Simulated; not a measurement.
# Gate voltage at the highest density: 1T-ZrSSe monolayer

A layer charged from two gates alike needs a voltage that grows with the carrier density; the slope is e over the total capacitance.

**Method.** Plane waves with PAW datasets (the program's set soft_2), PBE-D3(BJ); isolated slab, charged sheets 5 Å from the outer atoms behind model barriers, atoms held, Fermi-Dirac smearing of 0.02585 eV. The voltage is that of the gates (their mean) against the layer's Fermi level, from the uncharged case, which has a gap of 0.62 eV.

| run | added electrons (10¹³ per cm²) | gate voltage (V) |
| --- | --- | --- |
| run 1 | 1.00 | 0.67 |
| run 2 | 3.00 | 1.43 |
| run 3 | 6.00 | 2.54 |
| run 4 | 10.00 | ? |

**Question.** What value belongs in the row marked “?”, and how far can the other rows tell?

A least-squares line through the 3 rows shown has slope 0.3737 and intercept 0.3010; no row lies more than 0.01 V off it. The capacitance is 1.602/0.3737 = 4.29 µF/cm², against 3.54 µF/cm² for plates 5 Å apart in vacuum on both sides; it is the larger, as where the added charge has its centre outside the outer atoms (not examined here). The intercept is mostly the shift of the Fermi level from inside the gap to the band edge. At 10.00 it gives 0.3737 × 10.00 + 0.3010 = 4.04 V, beyond the rows fitted. Rounding and scatter of the rows alone allow about ±0.021 V there.

The run itself gives 4.00 V: a miss of −0.04 V, or 1.0 % of the value. The capacitance rises a little towards the highest density.

Caveats: The gates are model sheets, not atoms, and low densities sample few k-points.

Measured cost of this study's runs, whether or not they are used above (PBE-D3(BJ), ZrSeS, 3 atoms, cutoff 420 eV), all on 4 threads of Arm Neoverse V1, shared host:

| run | charge | k-mesh | wall time |
| --- | --- | --- | --- |
| cell relaxation | 0 | 12×12×1 | 33 s |
| SCF, bands and DOS | 0 | 48×48×1 | 88 s |
| SCF and bands | -0.01186 | 48×48×1 | 98 s |
| SCF and bands | -0.03558 | 48×48×1 | 98 s |
| SCF and bands | -0.07116 | 48×48×1 | 99 s |
| SCF and bands | -0.1186 | 48×48×1 | 99 s |
| SCF and bands | +0.01186 | 48×48×1 | 1.7 min |
| SCF and bands | +0.03558 | 48×48×1 | 98 s |
| SCF, bands and DOS | +0.07116 | 48×48×1 | 1.7 min |
| SCF, bands and DOS | +0.1186 | 48×48×1 | 1.8 min |
